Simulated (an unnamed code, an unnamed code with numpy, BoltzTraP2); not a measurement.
# Strain and the band edges of MgSnO2 (invented, alpha-NaFeO2 type)

Aim: how do the band edges of MgSnO2 (invented, alpha-NaFeO2 type) move and split under small strains? The cell was relaxed beforehand at this level; its volume lies 12.2 % over that of the starting entry.

Main program and level: unnamed code; DFT PBEsol, scalar-relativistic, plane waves, PAW.

Report form: the programs' logs are mostly left out.

### Step 1. The structure

It takes space group R-3m (No. 166, trigonal). Conventional cell: a = 3.193 Å, b = 3.193 Å, c = 17.025 Å, α = 90.00°, β = 90.00°, γ = 120.00°. Mg has 6 O at 2.16 Å nearest. Nearest to Sn lie 6 O at 2.52 Å. Nearest to O lie 3 Mg at 2.16 Å and 3 Sn at 2.52 Å. Farther neighbours and most contacts between anions are not listed.

### Step 2. Tighter thresholds

The runs that follow take small differences, which need a base closer to rest than an ordinary relaxation gives.

The input, input.yaml:

```yaml
crystal:
  lattice:
    - [1.5964987766, 0.9217389984, 5.6750353406]
    - [-1.5964987766, 0.9217389984, 5.6750353406]
    - [0.0, -1.8434779969, 5.6750353405]
  atoms:
    - { symbol: Mg, position: [1.0, 0.0, 0.0] }
    - { symbol: Sn, position: [0.5, 0.5, 0.5] }
    - { symbol: O, position: [0.267295374, 0.267295374, 0.267295374] }
    - { symbol: O, position: [0.732704626, 0.732704626, 0.732704626] }
kpoints:
  mp_grid: { grid: [15, 15, 15] }
hamiltonian:
  xc: pbesol
scf:
  occupations: { method: gaussian, width: 0.01 }
output:
  forces: true
  stress: true
  eigenvalues: true
relax:
  adjacent_minimum: "off"
  f_tol: 0.001
  max_steps: 60
  cell: { stress_tol: 0.01 }
```

The run is started by

```console
$ dft run input.yaml --threads 2 --pin off --max-ram 5120MiB --backend cpu --events-out ev --progress --plain --runs-dir out
```

The job ended after 50 s (2 threads of Arm Neoverse V2, shared host; peak memory 0.58 GiB; 98 s of CPU time).

Little changed from the start: no atom moved by 0.005 Å and no cell edge by 0.1 %.

This step gave:

```yaml
free_energy: -8985.1051 eV
pressure: 0.001301 GPa
energy_per_atom: -2246.2763 eV
volume_per_atom: 12.53 Å³
vbm_k: 0.4667, 0.4667, -0.4667
cbm_k: 0, 0.4667, 0.4667
gap_on_the_ground_state_mesh: 0.1654 eV
direct_gap_on_the_ground_state_mesh: 1.347 eV
```

### Step 3. Curvature at the band edges

The curvature is taken from levels at small steps around each extremum, in 13 directions and at two step lengths.

The input, input.yaml:

```yaml
crystal:
  lattice:
    - [1.5965796952, 0.9217857167, 5.6752672507]
    - [-1.5965796952, 0.9217857167, 5.6752672507]
    - [0.0, -1.8435714337, 5.6752672506]
  atoms:
    - { symbol: Mg, position: [1.0, 0.0, 0.0] }
    - { symbol: Sn, position: [0.5, 0.5, 0.5] }
    - { symbol: O, position: [0.2672818626, 0.2672818626, 0.2672818626] }
    - { symbol: O, position: [0.7327181374, 0.7327181374, 0.7327181374] }
kpoints:
  mp_grid: { grid: [15, 15, 15] }
hamiltonian:
  xc: pbesol
scf:
  occupations: { method: gaussian, width: 0.01 }
  n_extra_bands: 10
output:
  eigenvalues: true
  eigenstates:
    kpoints:
      - [0.0, -0.5, -0.5]
      - [0.002032828, -0.502032828, -0.5]
      - [0.001173654, -0.498826346, -0.502347308]
      - [0.007225975, -0.492774025, -0.492774025]
      - [0.002267325, -0.500607528, -0.501659797]
      - [0.000607528, -0.502267325, -0.498340203]
      - [0.006546962, -0.496327891, -0.494890464]
      - [-0.003672109, -0.506546962, -0.505109536]
      [... 151 more points cut here ...]
checkpoint:
  read: start.run
  write: ck
  compress: false
  write_wavefunctions: false
  write_every: 100000
```

It took 11 s on 2 threads; peak memory 0.58 GiB; 21 s of CPU time.

This step gave:

* gap: 0.0856 eV
* least direct gap at the extrema: 1.279 eV

Principal masses from central differences at 0.008 and 0.03 1/Å; none where several bands meet, where no mass tensor could be fitted or where the gap at the point is too small for a parabola. Band extrema:

```tsv
band	point	k1	k2	k3	valleys in the zone	degeneracy	E - E_VBM (eV)	direct gap there (eV)	m1 (m_e)	m2 (m_e)	m3 (m_e)	DOS mass of one valley (m_e)	conductivity mass (m_e)	non-parabolicity (1/eV)
conduction	F	0	-0.5	-0.5	3	1	0.0856	1.58	0.253	0.483	0.582	0.414	0.387	-
valence	T	-0.5	-0.5	-0.5	1	1	0	1.279	0.14	2.89	2.93	1.06	0.382	-
valence	Γ-S_0 0.76	0	0.2606	-0.2604	6	1	-0.0653	1.477	0.47	0.728	5.1	1.2	0.812	-
```

The refined gap is 0.086 eV, 80 meV under the value on the ground-state mesh, which misses an extremum.

### Step 4. Strained cell: uniform, +0.5 %

Uniform scaling of the cell gives the volume potentials and the stiffness against it.

The cell differs from the one that the last finished run ended in (a 5.967 → 5.997 Å, b 5.967 → 5.997 Å, c 5.967 → 5.997 Å).

The input, input.yaml:

```yaml
crystal:
  lattice:
    - [1.6045625936, 0.9263946452, 5.7036435869]
    - [-1.6045625936, 0.9263946452, 5.7036435869]
    - [0.0, -1.8527892908, 5.7036435869]
  atoms:
    - { symbol: Mg, position: [1.0, 0.0, 0.0] }
    - { symbol: Sn, position: [0.5, 0.5, 0.5] }
    - { symbol: O, position: [0.2672818626, 0.2672818626, 0.2672818626] }
    - { symbol: O, position: [0.7327181374, 0.7327181374, 0.7327181374] }
kpoints:
  mp_grid: { grid: [12, 12, 12] }
hamiltonian:
  xc: pbesol
scf:
  occupations: { method: gaussian, width: 0.01 }
  n_extra_bands: 7
output:
  forces: true
  stress: true
  eigenvalues: true
  eigenstates:
    kpoints: [[0.0, 0.5, 0.5], [0.5, 0.0, 0.5], [0.5, 0.5, 0.0], [0.5, 0.5, 0.5]]
  write_potential: true
  volumetric_format: npy
relax:
  adjacent_minimum: "off"
  f_tol: 0.002
  max_steps: 30
```

It took 16 s on 2 threads; peak memory 0.47 GiB.

No atom moved by 0.005 Å in the relaxation.

From the run's Fermi level; bands 1 to 18 are filled. Levels at the listed points:

```tsv
k1	k2	k3	band 16 (eV)	band 17 (eV)	band 18 (eV)	band 19 (eV)	band 20 (eV)	band 21 (eV)
0	0.5	0.5	-2.589	-2.295	-1.556	0.0587	5.392	5.757
0.5	0	0.5	-2.589	-2.295	-1.556	0.0587	5.392	5.757
0.5	0.5	0	-2.589	-2.295	-1.556	0.0587	5.392	5.757
0.5	0.5	0.5	-1.935	-1.935	-0.0578	1.188	6.703	8.453
```

The pressure is -1.77 GPa.

### Step 5. Strained cell: uniform, -0.5 %

The opposite sign, so that central differences cancel the even orders.

The cell differs from the one that the last finished run ended in (a 5.997 → 5.937 Å, b 5.997 → 5.937 Å, c 5.997 → 5.937 Å).

Edit input.yaml of step 4 so:

```diff
@@ -2,5 +2,5 @@
   lattice:
-    - [1.6045625936, 0.9263946452, 5.7036435869]
-    - [-1.6045625936, 0.9263946452, 5.7036435869]
-    - [0.0, -1.8527892908, 5.7036435869]
+    - [1.5885967967, 0.9171767881, 5.6468909144]
+    - [-1.5885967967, 0.9171767881, 5.6468909144]
+    - [0.0, -1.8343535765, 5.6468909144]
   atoms:
```

Elapsed: 15 s, on 2 threads; peak memory 0.47 GiB.

No atom moved by 0.005 Å in the relaxation.

From the run's Fermi level; bands 1 to 18 are filled. Levels at the listed points:

```tsv
k1	k2	k3	band 16 (eV)	band 17 (eV)	band 18 (eV)	band 19 (eV)	band 20 (eV)	band 21 (eV)
0	0.5	0.5	-2.665	-2.38	-1.516	0.0281	5.523	5.889
0.5	0	0.5	-2.665	-2.38	-1.516	0.0281	5.523	5.889
0.5	0.5	0	-2.665	-2.38	-1.516	0.0281	5.523	5.889
0.5	0.5	0.5	-2.002	-2.002	-0.0261	1.287	6.777	8.693
```

The pressure is 1.90 GPa.

### Step 6. Strained cell: along x, +0.5 %

A stretch along x gives the potentials and stresses for that axis.

Edit input.yaml of step 5 so:

```diff
@@ -2,5 +2,5 @@
   lattice:
-    - [1.5885967967, 0.9171767881, 5.6468909144]
-    - [-1.5885967967, 0.9171767881, 5.6468909144]
-    - [0.0, -1.8343535765, 5.6468909144]
+    - [1.6045625936, 0.9217857167, 5.6752672507]
+    - [-1.6045625936, 0.9217857167, 5.6752672507]
+    - [0.0, -1.8435714337, 5.6752672506]
   atoms:
```

The job ended after 47 s (2 threads; peak memory 0.69 GiB).

No atom moved by 0.005 Å in the relaxation.

From the run's Fermi level; bands 1 to 18 are filled. Levels at the listed points:

```tsv
k1	k2	k3	band 16 (eV)	band 17 (eV)	band 18 (eV)	band 19 (eV)	band 20 (eV)	band 21 (eV)
0	0.5	0.5	-2.614	-2.329	-1.552	0.0608	5.429	5.825
0.5	0	0.5	-2.614	-2.329	-1.552	0.0608	5.429	5.825
0.5	0.5	0	-2.623	-2.348	-1.53	0.0475	5.414	5.724
0.5	0.5	0.5	-1.979	-1.968	-0.0475	1.204	6.718	8.464
```

### Step 7. Strained cell: along x, -0.5 %

The same strain reversed: the difference of the two runs gives the linear term.

Edit input.yaml of step 6 so:

```diff
@@ -2,4 +2,4 @@
   lattice:
-    - [1.6045625936, 0.9217857167, 5.6752672507]
-    - [-1.6045625936, 0.9217857167, 5.6752672507]
+    - [1.5885967967, 0.9217857167, 5.6752672507]
+    - [-1.5885967967, 0.9217857167, 5.6752672507]
     - [0.0, -1.8435714337, 5.6752672506]
```

Run time: 47 s. Hardware: 2 threads; peak memory 0.69 GiB.

Hardly anything moved in the relaxation; the energy changed by under 0.2 meV an atom.

From the run's Fermi level; bands 1 to 18 are filled. Levels at the listed points:

```tsv
k1	k2	k3	band 16 (eV)	band 17 (eV)	band 18 (eV)	band 19 (eV)	band 20 (eV)	band 21 (eV)
0	0.5	0.5	-2.634	-2.339	-1.515	0.0322	5.492	5.826
0.5	0	0.5	-2.634	-2.339	-1.515	0.0322	5.492	5.826
0.5	0.5	0	-2.624	-2.319	-1.537	0.0451	5.506	5.929
0.5	0.5	0.5	-1.964	-1.952	-0.0311	1.276	6.768	8.612
```

### Step 8. Strained cell: along z, +0.5 %

A stretch along z gives the potentials and stresses for that axis.

Edit input.yaml of step 7 so:

```diff
@@ -2,5 +2,5 @@
   lattice:
-    - [1.5885967967, 0.9217857167, 5.6752672507]
-    - [-1.5885967967, 0.9217857167, 5.6752672507]
-    - [0.0, -1.8435714337, 5.6752672506]
+    - [1.5965796952, 0.9217857167, 5.7036435869]
+    - [-1.5965796952, 0.9217857167, 5.7036435869]
+    - [0.0, -1.8435714337, 5.7036435869]
   atoms:
```

Run time: 11 s. Hardware: 2 threads; peak memory 0.47 GiB; 22 s of CPU time.

From the run's Fermi level; bands 1 to 18 are filled. Levels at the listed points:

```tsv
k1	k2	k3	band 16 (eV)	band 17 (eV)	band 18 (eV)	band 19 (eV)	band 20 (eV)	band 21 (eV)
0	0.5	0.5	-2.601	-2.289	-1.532	0.0406	5.466	5.827
0.5	0	0.5	-2.601	-2.289	-1.532	0.0406	5.466	5.827
0.5	0.5	0	-2.601	-2.289	-1.532	0.0406	5.466	5.827
0.5	0.5	0.5	-1.917	-1.917	-0.0393	1.261	6.755	8.604
```

### Step 9. Strained cell: along z, -0.5 %

Edit input.yaml of step 8 so:

```diff
@@ -2,5 +2,5 @@
   lattice:
-    - [1.5965796952, 0.9217857167, 5.7036435869]
-    - [-1.5965796952, 0.9217857167, 5.7036435869]
-    - [0.0, -1.8435714337, 5.7036435869]
+    - [1.5965796952, 0.9217857167, 5.6468909144]
+    - [-1.5965796952, 0.9217857167, 5.6468909144]
+    - [0.0, -1.8435714337, 5.6468909144]
   atoms:
```

Wall time 11 s (2 threads); peak memory 0.47 GiB; 21 s of CPU time.

From the run's Fermi level; bands 1 to 18 are filled. Levels at the listed points:

```tsv
k1	k2	k3	band 16 (eV)	band 17 (eV)	band 18 (eV)	band 19 (eV)	band 20 (eV)	band 21 (eV)
0	0.5	0.5	-2.653	-2.384	-1.54	0.0461	5.448	5.817
0.5	0	0.5	-2.653	-2.384	-1.54	0.0461	5.448	5.817
0.5	0.5	0	-2.653	-2.384	-1.54	0.0461	5.448	5.817
0.5	0.5	0.5	-2.019	-2.019	-0.0449	1.212	6.725	8.54
```

### Step 10. Deformation potentials

Levels of different cells share no zero. Differences between bands need none; single edges are taken against a deep semicore band.

This step: DFT PBEsol, scalar-relativistic, plane waves, PAW (unnamed code with numpy post-processing).

Numbers from this step:

```yaml
modulus_for_uniform_scaling_voigt: 122.1 GPa
conduction_volume_potential: 3.46 eV, from the deepest semicore band
valence_volume_potential: 1.381 eV, from the deepest semicore band
longitudinal_constants: 179.6, 179.6, 275.8 GPa, along x, y and z of the run's Cartesian frame, ions relaxed
effective_acoustic_potentials: 6.56, 4.01 eV, electrons and holes, as the scattering model takes them: the volume part, with a shear part where a uniaxial potential or b and d were obtained; below cubic symmetry the r.m.s. over the strain directions that were run, each counted once
bulk_modulus: 116.2 GPa
volume_deformation_potential_of_the_gap: 2.078 eV, dE_gap/dlnV
pressure_coefficient_of_the_gap: -24.4 meV/GPa
```

Central differences at +-0.005; hydro per unit volume strain; mean over a degenerate set; potential at the nuclei: smooth potential under a Gaussian of 0.2 Å, mean over atoms; neither reference gives absolute potentials. Deformation, by row:

```tsv
strain	band	point	kx (Å⁻¹)	ky (Å⁻¹)	kz (Å⁻¹)	dE/d(strain), from the electrostatic potential at the nuclei (eV)	the same from the deepest semicore band (eV)	lowest branch less the mean (eV)	highest branch less the mean (eV)
hydro	conduction	F	0.984	0.568	-0.369	-	3.46	-	-
hydro	valence	T	0	0	-0.554	-	1.381	-	-
xx	conduction	F	0.984	0.568	-0.369	-	8.518	-	-
xx	conduction	F	0	-1.136	-0.369	-	5.904	-	-
xx	valence	T	0	0	-0.554	-	4.022	-	-
zz	conduction	F	0.984	0.568	-0.369	-	-5.117	-	-
zz	valence	T	0	0	-0.554	-	-4.007	-	-
```

One per cent more volume, by uniform scaling, moves the gap of 0.09 eV by +21 meV.

### Step 11. Results

```
modulus for uniform scaling (Voigt)     : 122.1 GPa
conduction volume potential             : 3.46 eV, from the deepest semicore band
valence volume potential                : 1.381 eV, from the deepest semicore band
longitudinal constants                  : 179.6, 179.6, 275.8 GPa, along x, y and z of the run's Cartesian frame, ions relaxed
effective acoustic potentials           : 6.56, 4.01 eV, electrons and holes, as the scattering model takes them: the volume part, with a shear part where a uniaxial potential or b and d were obtained; below cubic symmetry the r.m.s. over the strain directions that were run, each counted once
bulk modulus                            : 116.2 GPa
volume deformation potential of the gap : 2.078 eV, dE_gap/dlnV
pressure coefficient of the gap         : -24.4 meV/GPa
```

What this shows: The gap changes by 2.08 eV per unit of uniform volume strain, and by -24 meV per GPa of hydrostatic pressure. Uniform shrinking of the cell narrows the gap. Pressure strains the axes unevenly, so the pressure coefficient follows from the strain along each axis and is not the volume potential over the bulk modulus. Differences between bands need no reference. Shifts of a single edge depend on the reference, and the one used here is not absolute. Spin–orbit coupling is left out, which can shift and split bands of the heavier elements. The structure was built on a prototype and is not known to exist; its stability against other structures was not tested. Heavy hole masses rest on level differences of a few meV, which the changing plane-wave count disturbs at this cutoff; they can be off by a quarter. Below cubic symmetry pressure strains the axes unequally, so the pressure coefficient is built from the potentials along the axes and differs from −a/B.

[Launcher and loader lines and one remark on files are left out of these logs.]

[Logs are printed without paths, hosts, clocks, repeated set-up lines and the standing remarks that a program may print on its own settings, such as how far it seeks lower states.]

[Hosts, paths, dates, database ids (printed as entryN), source tags and the programs' standing remarks are cut or masked in the printed files.]
